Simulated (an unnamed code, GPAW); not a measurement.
# Cutoff, mesh and smearing for a 10-layer slab of Sr(110), part 2 of 3

Wanted: a convergence study on the slab a 10-layer slab of Sr(110).

GPAW 26.7.0 and the unnamed code; unnamed-code plane waves; slab in vacuum with a dipole correction, relaxation; PAW set soft_1 (the session's first sound run).

So far, upper work function (eV): step 2 (relaxation) 2.59.

## Step 3: The slab's potential

With the geometry fixed, the planar mean of the potential gives the vacuum level on each side.

This step: GPAW, PAW setups; slab in vacuum (GPAW 26.7.0).

run.py

```python
import json
import numpy as np
from ase import Atoms
from gpaw import GPAW, PW

slab = Atoms(
    ['Sr', 'Sr', 'Sr', 'Sr', 'Sr', 'Sr', 'Sr', 'Sr', 'Sr', 'Sr'],
    positions=[
        [3.04000, 2.14960, 9.00000],
        [0.00000, 0.00000, 11.14960],
        [3.04000, 2.14960, 13.29921],
        [0.00000, 0.00000, 15.44881],
        [3.04000, 2.14960, 17.59842],
        [0.00000, 0.00000, 19.71798],
        [3.04000, 2.14960, 21.84366],
        [0.00000, 0.00000, 23.99833],
        [3.04000, 2.14960, 26.08121],
        [0.00000, 0.00000, 28.16962]],
    cell=[[6.08, 0.0, 0.0], [0.0, 4.29921, 0.0], [0.0, 0.0, 37.34644]],
    pbc=[True, True, False])

slab.calc = GPAW(mode=PW(400), xc='PBE', kpts={'size': (5, 7, 1), 'gamma': True},
                 occupations={'name': 'fermi-dirac', 'width': 0.1}, nbands='160%',
                 convergence={'density': 1e-05}, maxiter=200,
                 poissonsolver={'dipolelayer': 'xy'},
                 symmetry={'tolerance': 1e-3}, txt='slab.txt')
result = {}
energy = slab.get_potential_energy()
fermi = slab.calc.get_fermi_level()
v = slab.calc.get_electrostatic_potential().mean((0, 1)) - fermi
n = slab.calc.get_pseudo_density().mean((0, 1))
L = slab.cell[2, 2]
z = np.arange(len(v)) * L / len(v)
low, high = slab.positions[:, 2].min(), slab.positions[:, 2].max()
below, above = np.interp([low - 6.8, high + 6.8], z, v)
slopes = [np.interp(x, z, np.gradient(v, z)) for x in (low - 6.8, high + 6.8)]
eps = np.array([[slab.calc.get_eigenvalues(k, s) for k in range(len(slab.calc.get_ibz_k_points()))]
                for s in range(slab.calc.get_number_of_spins())]) - fermi
top, bottom = eps[eps < 0].max(), eps[eps > 0].min()
dipole = slab.get_dipole_moment()[2]
print(f'energy {energy:.4f} eV, Fermi level {fermi:.4f} eV, dipole {dipole:.5f} e A')
print(f'potential 6.8 A off the faces, from the Fermi level: lower {below:.4f} eV, upper {above:.4f} eV')
print(f'slope of the potential there: lower {slopes[0]:.5f}, upper {slopes[1]:.5f} eV/A')
print(f'nearest levels on the mesh: {top:.4f} and {bottom:.4f} eV')
print('magnetic moment', round(slab.get_magnetic_moment(), 3))
result.update(energy=energy, fermi=fermi, dipole=dipole, below=below, above=above, slopes=slopes, edges=[top, bottom],
              z=z.tolist(), v=v.tolist(), n=n.tolist(), positions=slab.positions.tolist(),
              forces=slab.get_forces(apply_constraint=False).tolist(), moments=slab.get_magnetic_moments().tolist())
json.dump(result, open('result.json', 'w'))
```

Command:

```bash
OMP_NUM_THREADS=1 OPENBLAS_NUM_THREADS=1 python run.py
```

Log:

```text
energy -15.3572 eV, Fermi level 0.9319 eV, dipole -0.00026 e A
potential 6.8 A off the faces, from the Fermi level: lower 2.5927 eV, upper 2.5949 eV
slope of the potential there: lower -0.00016, upper 0.00017 eV/A
nearest levels on the mesh: -0.0204 and 0.0121 eV
magnetic moment 0.0
```

Numbers from this step:

```
dipole along the normal                    : -2.65e-4 e·Å
levels nearest the Fermi level on the mesh : -0.02045, 0.01207 eV from the Fermi level
upper work function                        : 2.595 eV
lower work function                        : 2.593 eV
```

The electrostatic potential energy of an electron (without an applied field's), less the Fermi level, planar mean oscillates, so the rows of the table below give means over windows of 2.13 Å about each position, cut where the curve ends. Its maxima inside the range that stand out by 2 % of the span (Å: eV): 10.1: -0.964, 12.2: -0.835, 14.4: -0.848, 16.5: -0.839, 18.7: -0.933, 20.8: -0.928, 22.9: -0.809, 25.1: -1.04, 27.1: -1.16. Its minima: 9.0: -7.05, 11.1: -6.72, 13.3: -6.82, 15.5: -6.84, 17.6: -6.86, 19.6: -6.72, 21.9: -6.83, 24.0: -6.87, 26.0: -6.77, 28.2: -7.11.

Table of electrostatic potential energy of an electron (without an applied field's), less the Fermi level, planar mean by z; means over each step:

```csv
z (Å),"electrostatic potential energy of an electron (without an applied field's), less the Fermi level, planar mean (eV)"
1.06,2.59
3.19,2.59
5.32,2.55
7.46,0.954
9.58,-3.56
11.71,-3.39
13.84,-3.43
15.97,-3.43
18.11,-3.49
20.23,-3.49
22.36,-3.42
24.50,-3.55
26.62,-3.63
28.75,-2.57
30.89,2.36
33.02,2.59
35.14,2.59
```

The pseudo valence density, planar mean oscillates, so the rows of the table below give means over windows of 2.13 Å about each position, cut where the curve ends. Its maxima inside the range that stand out by 2 % of the span (Å: e/Å³): 9.0: 0.302, 11.1: 0.309, 13.2: 0.306, 15.4: 0.304, 17.5: 0.302, 19.6: 0.304, 21.8: 0.305, 23.9: 0.302, 26.0: 0.311, 28.2: 0.304. Its minima: 10.0: 0.0757, 12.2: 0.0759, 14.3: 0.0769, 16.4: 0.0778, 18.6: 0.0811, 20.7: 0.0797, 22.8: 0.0773, 25.0: 0.0837, 27.1: 0.0822.

Table of pseudo valence density, planar mean by z; means over each step:

| z (Å) | pseudo valence density, planar mean (e/Å³) |
| --- | --- |
| 3.19 | 1.9e-5 |
| 5.32 | 7.8e-4 |
| 7.46 | 0.0344 |
| 9.58 | 0.175 |
| 11.71 | 0.179 |
| 13.84 | 0.178 |
| 15.97 | 0.178 |
| 18.11 | 0.180 |
| 20.23 | 0.180 |
| 22.36 | 0.178 |
| 24.50 | 0.183 |
| 26.62 | 0.184 |
| 28.75 | 0.143 |
| 30.89 | 0.00346 |
| 33.02 | 1.1e-4 |
| 35.14 | 2.2e-6 |

Force by atom:

```csv
atom,x (eV/Å),y (eV/Å),z (eV/Å),size
Sr1,0.0000,0.0000,0.0639,0.0639
Sr2,0.0000,0.0000,0.0182,0.0182
Sr3,0.0000,0.0000,-0.0632,0.0632
Sr4,0.0000,0.0000,-0.0050,0.0050
Sr5,0.0000,0.0000,-0.0282,0.0282
Sr6,0.0000,0.0000,0.0020,0.0020
Sr7,0.0000,0.0000,0.0007,0.0007
Sr8,0.0000,0.0000,-0.0070,0.0070
Sr9,0.0000,0.0000,0.0029,0.0029
Sr10,0.0000,0.0000,0.0142,0.0142
```

The potential is flat to 1.7e-4 eV/Å where it is read, so the vacuum is wide enough. The geometry is the other program's minimum; here the largest force on a free atom is 0.014 eV/Å.

## Step 4: Cutoff 200

The cutoff limits how sharply the smooth valence waves can vary, which tells mostly near the atoms.

run.py: that of step 3 with these lines changed.

```diff
@@ -21,3 +21,3 @@
 
-slab.calc = GPAW(mode=PW(400), xc='PBE', kpts={'size': (5, 7, 1), 'gamma': True},
+slab.calc = GPAW(mode=PW(200), xc='PBE', kpts={'size': (5, 7, 1), 'gamma': True},
                  occupations={'name': 'fermi-dirac', 'width': 0.1}, nbands='160%',
```

Log:

```text
energy -12.6323 eV, Fermi level 0.9365 eV, dipole -0.00048 e A
potential 6.8 A off the faces, from the Fermi level: lower 2.5951 eV, upper 2.5975 eV
slope of the potential there: lower -0.00035, upper 0.00028 eV/A
nearest levels on the mesh: -0.0198 and 0.0045 eV
magnetic moment 0.0
```

The run finished. A setting was moved off its sound value on purpose, so it serves as a test and not as the result.

The fault put into the input: a cutoff under that of the base run: the energy of the cell lies 2.7 eV from the base value (ecut = 200).

Side by side:

| quantity | this run | sound run | difference |
| --- | --- | --- | --- |
| upper work function (eV) | 2.5975 | 2.5949 | 0.00267 |
| lower work function (eV) | 2.5951 | 2.5927 | 0.00241 |

## Step 5: Cutoff 300

The cutoff limits how sharply the smooth valence waves can vary, which tells mostly near the atoms.

run.py: that of step 4 with these lines changed.

```diff
@@ -21,3 +21,3 @@
 
-slab.calc = GPAW(mode=PW(200), xc='PBE', kpts={'size': (5, 7, 1), 'gamma': True},
+slab.calc = GPAW(mode=PW(300), xc='PBE', kpts={'size': (5, 7, 1), 'gamma': True},
                  occupations={'name': 'fermi-dirac', 'width': 0.1}, nbands='160%',
```

Log:

```text
energy -15.0664 eV, Fermi level 0.9319 eV, dipole -0.00020 e A
potential 6.8 A off the faces, from the Fermi level: lower 2.5928 eV, upper 2.5954 eV
slope of the potential there: lower -0.00013, upper 0.00019 eV/A
nearest levels on the mesh: -0.0205 and 0.0127 eV
magnetic moment 0.0
```

The run finished. A setting was moved off its sound value on purpose, so it serves as a test and not as the result.

The fault put into the input: a cutoff under that of the base run: the energy of the cell lies 0.29 eV from the base value (ecut = 300).

The two runs compared:

```
                quantity  this run  sound run  difference
upper work function (eV)    2.5954     2.5949      5.0e-4
lower work function (eV)    2.5928     2.5927      1.2e-4
```

## Step 6: Cutoff 700: ecut = 700

The cutoff limits how sharply the smooth valence waves can vary, which tells mostly near the atoms.

run.py: that of step 5 with these lines changed.

```diff
@@ -21,3 +21,3 @@
 
-slab.calc = GPAW(mode=PW(300), xc='PBE', kpts={'size': (5, 7, 1), 'gamma': True},
+slab.calc = GPAW(mode=PW(700), xc='PBE', kpts={'size': (5, 7, 1), 'gamma': True},
                  occupations={'name': 'fermi-dirac', 'width': 0.1}, nbands='160%',
```

Log:

```text
energy -15.5449 eV, Fermi level 0.9322 eV, dipole -0.00029 e A
potential 6.8 A off the faces, from the Fermi level: lower 2.5928 eV, upper 2.5950 eV
slope of the potential there: lower -0.00016, upper 0.00016 eV/A
nearest levels on the mesh: -0.0204 and 0.0120 eV
magnetic moment 0.0
```

This step gave:

```
dipole along the normal                    : -2.86e-4 e·Å
levels nearest the Fermi level on the mesh : -0.02043, 0.01200 eV from the Fermi level
```

The electrostatic potential energy of an electron (without an applied field's), less the Fermi level, planar mean oscillates, so the rows of the table below give means over windows of 2.1 Å about each position, cut where the curve ends. Its maxima inside the range that stand out by 2 % of the span (Å: eV): 10.1: -0.957, 12.2: -0.815, 14.3: -0.865, 16.6: -0.855, 18.7: -0.934, 20.9: -0.959, 23.0: -0.814, 25.1: -1.04, 27.1: -1.17. Its minima: 8.9: -7.01, 11.1: -6.77, 13.3: -6.85, 15.5: -6.82, 17.6: -6.85, 19.7: -6.84, 21.8: -6.79, 24.0: -6.84, 26.1: -6.81, 28.2: -7.12.

The electrostatic potential energy of an electron (without an applied field's), less the Fermi level, planar mean by z; means over each step:

z (Å), electrostatic potential energy of an electron (without an applied field's), less the Fermi level, planar mean (eV) and a bar from the least value:
```
     1.05       2.59 ##############################
     3.15       2.59 ##############################
     5.25       2.55 ##############################
     7.35       1.25 #######################
     9.45      -3.59 
    11.55      -3.41 #
    13.65      -3.47 #
    15.75      -3.47 #
    17.85      -3.51 
    19.95      -3.52 
    22.05      -3.48 #
    24.15      -3.53 
    26.25      -3.56 
    28.35      -3.35 #
    30.45       2.12 ############################
    32.55       2.58 ##############################
    34.65       2.59 ##############################
    36.75       2.60 ##############################
```

The pseudo valence density, planar mean oscillates, so the rows of the table below give means over windows of 2.18 Å about each position, cut where the curve ends. Its maxima inside the range that stand out by 2 % of the span (Å: e/Å³): 9.0: 0.303, 11.2: 0.309, 13.2: 0.305, 15.4: 0.309, 17.6: 0.310, 19.8: 0.309, 21.8: 0.307, 24.0: 0.310, 26.1: 0.310, 28.2: 0.304. Its minima: 10.1: 0.0761, 12.3: 0.0763, 14.3: 0.0760, 16.5: 0.0752, 18.7: 0.0782, 20.9: 0.0791, 22.9: 0.0754, 25.1: 0.0818, 27.1: 0.0831.

The pseudo valence density, planar mean by z; means over each step:

| z (Å) | pseudo valence density, planar mean (e/Å³) |
| --- | --- |
| 3.27 | 2.2e-5 |
| 5.45 | 9.7e-4 |
| 7.63 | 0.0519 |
| 9.81 | 0.177 |
| 11.99 | 0.179 |
| 14.17 | 0.179 |
| 16.35 | 0.179 |
| 18.53 | 0.184 |
| 20.71 | 0.183 |
| 22.89 | 0.179 |
| 25.07 | 0.189 |
| 27.25 | 0.186 |
| 29.43 | 0.0650 |
| 31.61 | 0.00115 |
| 33.79 | 2.6e-5 |

Force by atom:

| atom | x (eV/Å) | y (eV/Å) | z (eV/Å) | size |
| --- | --- | --- | --- | --- |
| Sr1 | 0.0000 | 0.0000 | 0.0636 | 0.0636 |
| Sr2 | 0.0000 | 0.0000 | 0.0181 | 0.0181 |
| Sr3 | 0.0000 | 0.0000 | -0.0630 | 0.0630 |
| Sr4 | 0.0000 | 0.0000 | -0.0048 | 0.0048 |
| Sr5 | 0.0000 | 0.0000 | -0.0280 | 0.0280 |
| Sr6 | 0.0000 | 0.0000 | 0.0022 | 0.0022 |
| Sr7 | 0.0000 | 0.0000 | 0.0010 | 0.0010 |
| Sr8 | 0.0000 | 0.0000 | -0.0069 | 0.0069 |
| Sr9 | 0.0000 | 0.0000 | 0.0031 | 0.0031 |
| Sr10 | 0.0000 | 0.0000 | 0.0146 | 0.0146 |

The upper face's work function is 2.595 eV, against 2.595 eV in the first plane-wave PBE run at this geometry.

## Step 7: K mesh 2×2

The mesh in the plane samples the bands: a metal's Fermi level needs it dense, and band edges must lie on it.

run.py: that of step 6 with these lines changed.

```diff
@@ -21,3 +21,3 @@
 
-slab.calc = GPAW(mode=PW(700), xc='PBE', kpts={'size': (5, 7, 1), 'gamma': True},
+slab.calc = GPAW(mode=PW(400), xc='PBE', kpts={'size': (2, 2, 1), 'gamma': True},
                  occupations={'name': 'fermi-dirac', 'width': 0.1}, nbands='160%',
```

Log:

```text
energy -15.2892 eV, Fermi level 0.9699 eV, dipole -0.00024 e A
potential 6.8 A off the faces, from the Fermi level: lower 2.4793 eV, upper 2.4814 eV
slope of the potential there: lower -0.00025, upper 0.00026 eV/A
nearest levels on the mesh: -0.0045 and 0.0284 eV
magnetic moment 0.0
```

The run finished with changed settings (kpts = [2, 2]); it serves as a test.

The two runs compared:

| quantity | this run | sound run | difference |
| --- | --- | --- | --- |
| upper work function (eV) | 2.4814 | 2.5949 | -0.113 |
| lower work function (eV) | 2.4793 | 2.5927 | -0.113 |

The two runs differ clearly in the upper work function: 2.48 eV against 2.59 eV.

## Step 8: K mesh 3×4

The mesh in the plane samples the bands: a metal's Fermi level needs it dense, and band edges must lie on it.

run.py: that of step 7 with these lines changed.

```diff
@@ -21,3 +21,3 @@
 
-slab.calc = GPAW(mode=PW(400), xc='PBE', kpts={'size': (2, 2, 1), 'gamma': True},
+slab.calc = GPAW(mode=PW(400), xc='PBE', kpts={'size': (3, 4, 1), 'gamma': True},
                  occupations={'name': 'fermi-dirac', 'width': 0.1}, nbands='160%',
```

Log:

```text
energy -15.4770 eV, Fermi level 0.9357 eV, dipole -0.00021 e A
potential 6.8 A off the faces, from the Fermi level: lower 2.5966 eV, upper 2.5984 eV
slope of the potential there: lower -0.00016, upper 0.00017 eV/A
nearest levels on the mesh: -0.0283 and 0.0041 eV
magnetic moment 0.0
```

The run finished with changed settings (kpts = [3, 4]); it serves as a test.

The two runs compared:

```
                quantity  this run  sound run  difference
upper work function (eV)    2.5984     2.5949     0.00349
lower work function (eV)    2.5966     2.5927     0.00390
```

## Step 9: K mesh 8×10: kpts = [8, 10]

The mesh in the plane samples the bands: a metal's Fermi level needs it dense, and band edges must lie on it.

run.py: that of step 8 with these lines changed.

```diff
@@ -21,3 +21,3 @@
 
-slab.calc = GPAW(mode=PW(400), xc='PBE', kpts={'size': (3, 4, 1), 'gamma': True},
+slab.calc = GPAW(mode=PW(400), xc='PBE', kpts={'size': (8, 10, 1), 'gamma': True},
                  occupations={'name': 'fermi-dirac', 'width': 0.1}, nbands='160%',
```

Log:

```text
energy -15.3435 eV, Fermi level 0.9309 eV, dipole -0.00027 e A
potential 6.8 A off the faces, from the Fermi level: lower 2.5943 eV, upper 2.5965 eV
slope of the potential there: lower -0.00016, upper 0.00017 eV/A
nearest levels on the mesh: -0.0015 and 0.0004 eV
magnetic moment 0.0
```

This step gave:

* dipole along the normal: -2.67e-4 e·Å
* levels nearest the Fermi level on the mesh: -0.001527, 4.03e-4 eV from the Fermi level
* upper work function: 2.597 eV
* lower work function: 2.594 eV

The electrostatic potential energy of an electron (without an applied field's), less the Fermi level, planar mean oscillates, so the rows of the table below give means over windows of 2.13 Å about each position, cut where the curve ends. Its maxima inside the range that stand out by 2 % of the span (Å: eV): 10.1: -0.964, 12.2: -0.836, 14.4: -0.847, 16.5: -0.838, 18.7: -0.933, 20.8: -0.926, 22.9: -0.808, 25.1: -1.04, 27.1: -1.16. Its minima: 9.0: -7.05, 11.1: -6.72, 13.3: -6.82, 15.5: -6.83, 17.6: -6.85, 19.6: -6.71, 21.9: -6.83, 24.0: -6.87, 26.0: -6.77, 28.2: -7.11.

Table of electrostatic potential energy of an electron (without an applied field's), less the Fermi level, planar mean by z; means over each step:

z (Å), electrostatic potential energy of an electron (without an applied field's), less the Fermi level, planar mean (eV) and a bar from the least value:
```
     1.06       2.59 ##############################
     3.19       2.59 ##############################
     5.32       2.55 ##############################
     7.46       0.95 ######################
     9.58      -3.56 
    11.71      -3.39 #
    13.84      -3.43 #
    15.97      -3.43 #
    18.11      -3.49 #
    20.23      -3.49 #
    22.36      -3.42 #
    24.50      -3.55 
    26.62      -3.62 
    28.75      -2.57 #####
    30.89       2.36 #############################
    33.02       2.59 ##############################
    35.14       2.60 ##############################
```

The upper face's work function is 2.597 eV, against 2.595 eV in the first plane-wave PBE run at this geometry.

(Part 2 of 3 ends here.)

[Logs are printed without paths, hosts, clocks, repeated set-up lines and the standing remarks that a program may print on its own settings, such as how far it seeks lower states.]

[Hosts, paths, dates, database ids (printed as entryN), source tags and the programs' standing remarks are cut or masked in the printed files.]
